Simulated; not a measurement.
# 2H-VSe2 monolayer in a perpendicular field

Aim: how the 2H-VSe2 monolayer screens a field along its normal, and what the field does to its bands. A positive field points along +c.

Method: plane-wave DFT, PBE-D3(BJ), built-in PAW (set soft_1); PAW set soft_1.

Most raw output is cut from this account.

### 1. Starting point

The cell holds 3 atoms: 2 Se and 1 V. Cell: a = 3.330 Å, b = 3.330 Å, c = 37.992 Å, α = 90.0°, β = 90.0°, γ = 120.0°. Vacuum lies along c.

### 2. Relaxation

The starting cell is a guess, so the in-plane lattice and the atoms are relaxed first, with the slab cut off from its images along the normal.

input.yaml

```yaml
crystal:
  lattice:
    - [3.33, 0.0, 0.0]
    - [-1.665, 2.8838645946, 0.0]
    - [0.0, 0.0, 37.9917668892]
  atoms:
    - { symbol: Se, position: [0.3333333333, 0.6666666667, 0.4540457423] }
    - { symbol: V, position: [0.0, 0.0, 0.5], spin: 1.0 }
    - { symbol: Se, position: [0.3333333333, 0.6666666667, 0.5459542577] }
  periodic: [true, true, false]
magnetization:
  spin_polarized: true
kpoints:
  mp_grid: { grid: [12, 12, 1] }
hamiltonian:
  xc: pbe
  dispersion: d3bj
  pseudopotentials: { kind: paw, paw: { folder: soft_1 } }
scf:
  occupations: { method: fermi_dirac, width: 0.05 }
  convergence: { dr2_threshold: 1.0e-09 }
relax:
  f_tol: 0.004
  max_steps: 90
  cell: {}
output:
  write_potential: true
  write_density: true
  volumetric_format: npy
```

Launch:

```
dft run input.yaml --threads 2 --pin off --max-ram 3072MiB --backend cpu --events-out ev --progress --plain --runs-dir out
```

Wall time 2.1 min (2 threads of Arm Neoverse V1, shared host); peak memory 0.7 GiB; 4.1 min of CPU time.

The steps of the relaxation:

| step | energy less that of the first step (eV) | largest force component (eV/Å) | volume (Å³) |
| --- | --- | --- | --- |
| 1 | 0.0000 | 1.7650 | 364.85 |
| 2 | -0.2643 | 0.6384 | 364.14 |
| 3 | -0.2960 | 0.1221 | 359.45 |
| 4 | -0.2978 | 0.0141 | 357.74 |
| 5 | -0.2979 | 0.0014 | 357.03 |
| 6* | -0.2975 | 0.0018 | 357.03 |

Relaxation steps marked * repeat the geometry before them on a plane-wave basis chosen anew for their cell, so energy and pressure can jump there.

The run keeps the 12 symmetry operations that it works with, so distortions that break them were not tested.

| cell as run | before | after | change |
| --- | --- | --- | --- |
| a (Å) | 3.330 | 3.294 | -1.1 % |
| b (Å) | 3.330 | 3.294 | -1.1 % |

The atoms that moved most (Å, along periodic axes as changes of fractional coordinates times the final cell, across vacuum about the mean position):

| atom | dx | dy | dz | length |
| --- | --- | --- | --- | --- |
| Se1 | 0.000 | 0.000 | 0.143 | 0.143 |
| Se3 | 0.000 | 0.000 | -0.143 | 0.143 |

Final coordinates:

```xyz
3
Lattice="3.2941 0.0000 0.0000 -1.6471 2.8528 0.0000 0.0000 0.0000 37.9918" Properties=species:S:1:pos:R:3
Se    0.0000    1.9019   17.3934
V     0.0000    0.0000   18.9959
Se    0.0000    1.9019   20.5983
```

This step gave:

```
energy at zero smearing : -13853.6855 eV
total moment            : 0.9774 μB
site moments            : -0.04492, 0.8773, -0.04492 μB
```

Site moment by atom:

| atom | site moment (μB) |
| --- | --- |
| Se1 | -0.045 |
| V2 | 0.877 |
| Se3 | -0.045 |

The lattice constant a goes from 3.330 to 3.294 Å.

### 3. Single point, field 0

A sawtooth potential applies the field, turning back in the middle of the vacuum. With the dipole correction the typed value is the field outside the slab. The induced dipole is small, so the SCF threshold is tight.

The cell differs from the one that the last finished run ended in (c 37.992 → 21.205 Å).

input.yaml

```yaml
crystal:
  lattice:
    - [3.2941238272, 0.0, 0.0]
    - [-1.6470619136, 2.8527949176, 0.0]
    - [0.0, 0.0, 21.2048737561]
  atoms:
    - { symbol: Se, position: [0.3333333333, 0.6666666667, 0.4244307277], spin: -0.04 }
    - { symbol: V, position: [0.0, 0.0, 0.5], spin: 0.88 }
    - { symbol: Se, position: [0.3333333333, 0.6666666667, 0.5755692723], spin: -0.04 }
magnetization:
  spin_polarized: true
kpoints:
  mp_grid: { grid: [18, 18, 1] }
  band_path:
    path: [[0, 0, 0], [0.5, 0, 0], [0.33333333, 0.33333333, 0], [0, 0, 0]]
    npoints: 16
hamiltonian:
  xc: pbe
  dispersion: d3bj
  pseudopotentials: { kind: paw, paw: { folder: soft_1 } }
scf:
  occupations: { method: fermi_dirac, width: 0.02585 }
  convergence: { dr2_threshold: 1.0e-10 }
efield:
  axis: 3
  dipole_correction: true
  ramp_position: 0.97
  ramp_width: 0.06
  amplitude: 0
output:
  dos: { projected: true, e_range: [-6, 5] }
  write_potential: true
  write_density: true
  volumetric_format: npy
  elf: true
```

It took 43 s on 2 threads; peak memory 0.7 GiB; 84 s of CPU time.

This step gave:

```yaml
energy_at_zero_smearing: -13853.6877 eV
total_moment: 0.9972 μB
site_moments: -0.04558, 0.8937, -0.04558 μB
dipole_along_the_normal: 2.17e-7 e·Å
gap_along_the_path: 0.1318 eV
ionisation_energy_upper_face: 5.454 eV
electron_affinity_upper_face: 5.322 eV
gap_the_smaller_of_path_and_mesh: 0.1318 eV
```

Running mean over a fixed 2.5 Å (it still follows the layers) of the planar mean; the ramp of the sawtooth is left out. Table of electron's electrostatic potential energy less the Fermi level by z:

z (Å), electron's electrostatic potential energy less the Fermi level (eV) and a bar from the least value:
```
      3.0       5.40 ##############################
      3.5       5.40 ##############################
      4.0       5.40 ##############################
      4.5       5.40 ##############################
      5.0       5.40 ##############################
      5.5       5.40 ##############################
      6.0       5.36 ##############################
      6.5       5.23 ##############################
      7.0       4.60 ############################
      7.5       3.07 ########################
      8.0       1.40 ####################
      8.5      -0.53 ################
      9.0      -2.82 ##########
      9.5      -5.33 ####
     10.0      -6.59 #
     10.5      -6.97 
     11.0      -6.79 
     11.5      -6.03 ##
     12.0      -3.92 #######
     12.5      -1.38 ##############
     13.0       0.63 ##################
     13.5       2.40 #######################
     14.0       4.05 ###########################
     14.5       5.08 #############################
     15.0       5.33 ##############################
     15.5       5.39 ##############################
     16.0       5.40 ##############################
     16.5       5.40 ##############################
     17.0       5.40 ##############################
     17.5       5.40 ##############################
     18.0       5.40 ##############################
```

The density of states has structure finer than the step of the table below, so its rows give means over 0.2 eV, whole bins alone (the curve runs from -6 to 2.08 eV). Peaks (eV: height): total -4.35: 4.34, -3.49: 5.09, -3.22: 5.56, -1.40: 7.27, -1.26: 7.76, 1.25: 9.30, 2.02: 7.03; up -4.35: 2.78, -3.49: 3.73, -3.22: 2.86, -1.40: 6.34, -0.73: 2.33, -0.54: 3.02, 1.25: 9.30; down -4.24: 2.36, -3.22: 2.70, -1.92: 1.79, -1.26: 5.33, -1.07: 3.01, 0.40: 3.05, 2.02: 5.73.

The density of states by energy, zero at the Fermi level of the run, which the smearing sets inside the gap; means over each step; values in states/eV a cell:

| energy (eV) | total | up | down |
| --- | --- | --- | --- |
| -5.8 | 0 | 0 | 0 |
| -5.6 | 0.159 | 0.159 | 0 |
| -5.4 | 0.706 | 0.431 | 0.275 |
| -5.2 | 1.03 | 0.592 | 0.438 |
| -5.0 | 1.38 | 0.829 | 0.548 |
| -4.8 | 1.92 | 1.05 | 0.863 |
| -4.6 | 2.06 | 0.981 | 1.08 |
| -4.4 | 3.45 | 1.94 | 1.51 |
| -4.2 | 2.76 | 0.831 | 1.93 |
| -4.0 | 1.10 | 0.501 | 0.596 |
| -3.8 | 1.80 | 1.26 | 0.544 |
| -3.6 | 2.85 | 1.81 | 1.04 |
| -3.4 | 3.61 | 1.74 | 1.86 |
| -3.2 | 2.25 | 0.814 | 1.44 |
| -3.0 | 1.57 | 0.831 | 0.742 |
| -2.8 | 1.80 | 0.946 | 0.856 |
| -2.6 | 1.90 | 1.04 | 0.851 |
| -2.4 | 2.21 | 1.21 | 0.997 |
| -2.2 | 2.63 | 1.51 | 1.12 |
| -2.0 | 2.73 | 1.28 | 1.44 |
| -1.8 | 2.34 | 1.08 | 1.27 |
| -1.6 | 2.43 | 1.50 | 0.929 |
| -1.4 | 4.47 | 3.30 | 1.17 |
| -1.2 | 5.08 | 2.01 | 3.07 |
| -1.0 | 3.80 | 1.35 | 2.45 |
| -0.8 | 3.05 | 1.42 | 1.63 |
| -0.6 | 2.39 | 1.74 | 0.646 |
| -0.4 | 1.95 | 1.78 | 0.172 |
| -0.2 | 1.12 | 1.12 | 0 |
| 0.0 | 0.107 | 0.0700 | 0.0374 |
| 0.2 | 1.03 | 0 | 1.03 |
| 0.4 | 1.89 | 0 | 1.89 |
| 0.6 | 1.22 | 2.0e-4 | 1.22 |
| 0.8 | 1.29 | 0.436 | 0.856 |
| 1.0 | 1.33 | 1.33 | 0 |
| 1.2 | 3.33 | 3.33 | 0 |
| 1.4 | 2.00 | 2.00 | 0 |
| 1.6 | 1.07 | 1.07 | 0 |
| 1.8 | 1.09 | 1.09 | 0 |

Projected DOS per atom over height of the atomic layer and energy from the Fermi level. Layers: Se V Se from below.

Values in states/eV, 22 rows by 3 columns, each cell a mean:
```
0.41 2.24 0.41
0.22 0.87 0.22
0.28 2.05 0.28
0.06 1.03 0.06
0.10 1.35 0.10
0.04 0.40 0.04
0.15 1.19 0.15
0.66 1.31 0.66
1.38 1.11 1.38
1.44 1.44 1.44
0.75 0.90 0.75
0.80 0.99 0.80
0.70 0.62 0.70
0.68 0.36 0.68
0.95 0.52 0.95
1.12 0.59 1.12
0.60 0.28 0.60
1.27 0.67 1.27
0.77 0.42 0.77
0.48 0.26 0.48
0.21 0.11 0.21
0.00 0.00 0.00
```
Columns: height of the atomic layer (Å) from 9 to 12.2; rows upwards: energy from the Fermi level (eV) from -5.96 to 2.05.

Projected DOS per atom, spin up over height of the atomic layer and energy from the Fermi level. Layers: Se V Se from below.

Ten even steps from '_' (0.00 states/eV) to '@' (2.05 states/eV), each cell a mean:
```
..--..
..==..
..@@..
__::__
______
______
__++__
..++..
::::::
--==--
..::..
..::..
......
......
......
--::--
..__..
::..::
......
..__..
______
______
```
Columns: height of the atomic layer (Å) from 9 to 12.2; rows upwards: energy from the Fermi level (eV) from -5.96 to 2.05.

Projected DOS per atom, spin down over height of the atomic layer and energy from the Fermi level. Layers: Se V Se from below.

Values in states/eV, 22 rows by 3 columns, each cell a mean:
```
0.13 1.45 0.13
0.00 0.00 0.00
0.00 0.00 0.00
0.04 0.58 0.04
0.10 1.35 0.10
0.03 0.35 0.03
0.02 0.04 0.02
0.35 0.27 0.35
0.88 0.67 0.88
0.63 0.48 0.63
0.42 0.41 0.42
0.40 0.39 0.40
0.34 0.23 0.34
0.34 0.15 0.34
0.65 0.31 0.65
0.44 0.18 0.44
0.30 0.14 0.30
0.67 0.31 0.67
0.39 0.18 0.39
0.20 0.09 0.20
0.07 0.03 0.07
0.00 0.00 0.00
```
Columns: height of the atomic layer (Å) from 9 to 12.2; rows upwards: energy from the Fermi level (eV) from -5.96 to 2.05.

Deep bands are left out, so band numbers here count from the lowest band kept and differ from the log's. Electronic bands along the path, in eV, zero at the Fermi level of the run, which the smearing sets inside the gap; # counts the bands kept:

| point | up #5 | up #6 | up #7 | up #8 | down #4 | down #5 | down #6 | down #7 |
| --- | --- | --- | --- | --- | --- | --- | --- | --- |
| Γ | -0.74 | -0.74 | -0.17 | 2.74 | -1.14 | -0.41 | -0.41 | 0.87 |
| halfway | -1.24 | -1.18 | -0.58 | 1.36 | -1.28 | -1.16 | -0.84 | 0.40 |
| M | -1.41 | -0.76 | -0.69 | 1.00 | -1.91 | -1.28 | -0.63 | 0.11 |
| halfway | -2.36 | -1.42 | -0.26 | 0.93 | -2.47 | -2.22 | -1.28 | 0.59 |
| K | -3.06 | -1.50 | -0.05 | 0.70 | -3.06 | -3.03 | -1.33 | 0.86 |
| halfway | -1.61 | -0.89 | -0.55 | 1.25 | -2.06 | -1.32 | -0.84 | 0.41 |
| Γ | -0.74 | -0.74 | -0.17 | 2.74 | -1.14 | -0.41 | -0.41 | 0.87 |

Spin density in the ca plane at fractional y = 0.667, with atoms of Se within 0.2 Å of it.

Ten even steps from '0' (-0.017 e/Å³) to '9' (0.086 e/Å³), each cell a mean:
```
11111111111111111111112597321111111111111111
11111111111111111111122598321111111111111111
11111111111111111111112476311111111111111111
11111111111111111110001243210011111111111111
11111111111111111111000122100111111111111111
11111111111111111222200011001222211111111111
11111111111111111221100111001112111111111111
11111111111111111110001232100011111111111111
11111111111111111110012355210011111111111111
```
Columns run along c (16.0 Å, from fractional 0.08 to 0.84 of the cell), rows up along a (3.3 Å). Atoms in or near the plane, at fractional coordinates: Se at (0.42, 0.33), Se at (0.58, 0.33).

Valence density in the ca plane at fractional y = 0.667, with atoms of Se within 0.2 Å of it. It is the smooth field of the valence electrons, not physical close to the nuclei.

Ten steps, logarithmic in the rise over the least value, from '0' (0 e/Å³) to '9' (39 e/Å³), each cell a mean:
```
00000000000000000000011111110000000000000000
00000000000000000000000111100000000000000000
00000000000000000001111111111110000000000000
00000000000000000012221101122221000000000000
00000000000000000125642101136642100000000000
00000000000000000148962111249962100000000000
00000000000000000137862111138852100000000000
00000000000000000123432101123421000000000000
00000000000000000011111111111110000000000000
```
Columns run along c (16.0 Å, from fractional 0.08 to 0.84 of the cell), rows up along a (3.3 Å). Atoms in or near the plane, at fractional coordinates: Se at (0.42, 0.33), Se at (0.58, 0.33).

Electrostatic potential energy in the ca plane at fractional y = 0.667, with atoms of Se within 0.2 Å of it. With pseudopotentials it is smooth inside the atoms' cores, unlike the true potential.

Values in eV, 5 rows by 16 columns, each cell a mean:
```
  5   5   5   5   5   4   3   1  -7  -7   1   3   4   5   5   5
  5   5   5   5   5   4   1  -5  -4  -4  -5   1   4   5   5   5
  5   5   5   5   5   4  -8 -10  -6  -6 -10  -8   4   5   5   5
  5   5   5   5   5   4  -9  -3  -7  -7  -3  -9   4   5   5   5
  5   5   5   5   5   4  -2 -12  -4  -4 -12  -2   4   5   5   5
```
Columns run along c (16.0 Å, from fractional 0.08 to 0.84 of the cell; values clipped at the 3rd and 97th percentile), rows up along a (3.3 Å). Atoms in or near the plane, at fractional coordinates: Se at (0.42, 0.33), Se at (0.58, 0.33).

The gap is 0.13 eV, with the valence edge 5.45 eV and the conduction edge 5.32 eV under the upper vacuum level.

### 4. Single point, field 0.1 V/Å

input.yaml: that of step 3 with these lines changed.

```diff
@@ -26,7 +26,6 @@
   dipole_correction: true
-  ramp_position: 0.97
-  ramp_width: 0.06
-  amplitude: 0
+  ramp_position: 0.9293
+  ramp_width: 0.1415
+  amplitude: 0.1
 output:
-  dos: { projected: true, e_range: [-6, 5] }
   write_potential: true
@@ -34,2 +33 @@
   volumetric_format: npy
-  elf: true
```

The job ended after 45 s (2 threads; peak memory 0.71 GiB).

The dipole is 0.0287 e·Å, and the gap 0.132 eV.

### 5. Single point, field -0.1 V/Å

input.yaml: that of step 4 with these lines changed.

```diff
@@ -28,3 +28,3 @@
   ramp_width: 0.1415
-  amplitude: 0.1
+  amplitude: -0.1
 output:
```

The job ended after 41 s (2 threads; peak memory 0.72 GiB).

The dipole is -0.0287 e·Å, and the gap 0.132 eV.

### 6. Response, atoms held

This step: plane-wave DFT, PBE-D3(BJ), built-in PAW (set soft_1); response to a field along the normal, atoms held; PAW set soft_1.

The dipoles give the slope, and the difference of two potentials shows where the field is screened.

This step gave:

| Quantity | Value |
| --- | --- |
| equivalent conductor thickness p/(ε₀AE) | 5.531 Å |
| distance between the outer atoms | 3.205 Å |

Table of dipole of the cell by applied field:

| applied field (V/Å) | dipole of the cell (e·Å) |
| --- | --- |
| -0.1000 | -0.0287 |
| 0.0000 | 2.2e-7 |
| 0.1000 | 0.0287 |

The total moment stays at 0.997 μB for applied field from -0.1 to 0.1 V/Å.

Local field over the applied field, running mean. From the potentials at -0.1 and 0.1 V/Å; running mean over 2.5 Å. Local field over applied field against z:

z (Å), local field over applied field and a bar:
```
      4.5      0.998 ##############################
      5.0      0.995 ##############################
      5.5      0.985 ##############################
      6.0      0.960 #############################
      6.5      0.899 ###########################
      7.0      0.780 #######################
      7.5      0.615 ##################
      8.0      0.438 #############
      8.5      0.263 #######
      9.0      0.127 ###
      9.5      0.061 #
     10.0      0.037 
     10.5      0.022 
     11.0      0.029 
     11.5      0.049 #
     12.0      0.092 ##
     12.5      0.200 #####
     13.0      0.365 ###########
     13.5      0.543 ################
     14.0      0.716 #####################
     14.5      0.857 ##########################
     15.0      0.941 ############################
     15.5      0.978 #############################
     16.0      0.992 ##############################
     16.5      0.997 ##############################
     17.0      0.999 ##############################
```

Electrons, planar mean, per unit field. The induced electron density by z:

| z (Å) | induced electron density (e/Å³ per V/Å) |
| --- | --- |
| 4.12 | 2.8e-6 |
| 4.56 | 7.9e-6 |
| 5.01 | 2.2e-5 |
| 5.45 | 5.8e-5 |
| 5.89 | 1.5e-4 |
| 6.33 | 3.7e-4 |
| 6.77 | 8.5e-4 |
| 7.22 | 0.00183 |
| 7.66 | 0.00322 |
| 8.10 | 0.00348 |
| 8.54 | 0.00129 |
| 8.98 | 7.3e-4 |
| 9.42 | 8.5e-4 |
| 9.87 | -6.1e-4 |
| 10.31 | -7.4e-4 |
| 10.90 | 7.4e-4 |
| 11.34 | 6.1e-4 |
| 11.78 | -8.5e-4 |
| 12.22 | -7.3e-4 |
| 12.66 | -0.00129 |
| 13.11 | -0.00348 |
| 13.55 | -0.00322 |
| 13.99 | -0.00183 |
| 14.43 | -8.5e-4 |
| 14.87 | -3.7e-4 |
| 15.31 | -1.5e-4 |
| 15.76 | -5.8e-5 |
| 16.20 | -2.2e-5 |
| 16.64 | -7.9e-6 |
| 17.08 | -2.8e-6 |

By hand: between -0.1 and 0.1 V/Å the dipole changes by 0.05745 e·Å, a slope of 0.2872 e·Å²/V. A perfect conductor of thickness t has p = ε₀AEt, so t = 180.95 × 0.2872 / 9.397 = 5.53 Å (e/ε₀ = 180.95 V·Å, A in Å²).

The induced dipole is that of a conductor 5.53 Å thick.

### 7. Summary of results

```json
{
 "gap without field": "0.132 eV",
 "ionisation energy, upper face": "5.45 eV",
 "electron affinity, upper face": "5.32 eV",
 "equivalent conductor thickness, atoms held": "5.53 Å"
}
```

What this shows: The induced dipole equals that of a perfect conductor 5.53 Å thick, while the outer atoms lie 3.20 Å apart; an out-of-plane ε follows only once a thickness t is chosen, by 1 − 1/ε = 5.53 Å / t. The gap stays within 0.01 eV of 0.13 eV over the fields run, up to 0.1 V/Å in size. Semilocal functionals give gaps that are too small, and excitons are not included. The magnetic order is the one reached from the typed start; other orders were not compared. Spin-orbit coupling is left out.

[Logs are printed without paths, hosts, clocks, repeated set-up lines and the standing remarks that a program may print on its own settings, such as how far it seeks lower states.]

[Hosts, paths, dates, database ids (printed as entryN), source tags and the programs' standing remarks are cut or masked in the printed files.]

[Maps of the electrostatic potential energy from the program leave out the sawtooth potential of an applied field or a dipole correction, so their vacuum need not be flat; planar profiles and work functions include it.]
